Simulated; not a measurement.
# A thicker film of CaO (001) from two thinner ones

In a field along its normal an insulating film takes a dipole p. Written as a length, p/(ε₀AE), it should grow by 1 − 1/ε for each ångström added.

Set-up. Plane waves with PAW datasets (the program's set soft_2), PBEsol; rocksalt films relaxed at a bulk in-plane lattice constant near the measured one, then held in weak fields of both signs with a dipole correction (A is the cell's area, E the outer field).

```
    run  distance between the outer atoms (Å)  p/(ε₀AE) (Å)
3 units                                 4.672         6.197
5 units                                 9.419         9.719
8 units                                16.532             ?
```

**Question.** What value belongs in the row marked “?”, and how far can the other rows tell?

Two rows fix a line: slope = (9.719 − 6.197) / (9.419 − 4.672) = 0.7419, intercept 2.7309. That slope means ε = 1/(1 − 0.7419) = 3.87. At 16.532 it gives 0.7419 × 16.532 + 2.7309 = 14.996 Å, beyond the rows fitted. Rounding of the rows alone allows about ±0.003 Å there; two rows can't show whether the line holds.

The run itself gives 14.992 Å: a miss of −0.004 Å, or 0.0 % of the value. The length is met to within 1 %, though ε is more sensitive than the length: the two thickest films give ε = 3.87.

**Limits.** This is the electronic response alone. A unit is one step of the cut along the normal (a plane, a pair of planes or a cell), and the layers relax along it, away from their bulk spacing where the functional's lattice constant differs from the one held.

Wall times in the study that this comes from, which may hold more runs than are used here (PBEsol, CaO, k-mesh 8×8×1, cutoff 420 eV), all on 4 threads of Arm Neoverse V2, shared host:

| run | atoms | runs | wall time |
| --- | --- | --- | --- |
| relaxation of atoms | 6 | 3 | 8.1 to 9.9 s each |
| SCF | 6 | 3 | 2.9 to 3.6 s each |
| relaxation of atoms | 10 | 3 | 17 to 22 s each |
| SCF | 10 | 3 | 7 to 7.9 s each |
| relaxation of atoms | 16 | 3 | 42 s each |
| SCF and DOS | 16 | 1 | 17 s |
| SCF | 16 | 2 | 20 to 21 s each |

[Logs are printed without paths, hosts, clocks, repeated set-up lines and the standing remarks that a program may print on its own settings, such as how far it seeks lower states.]
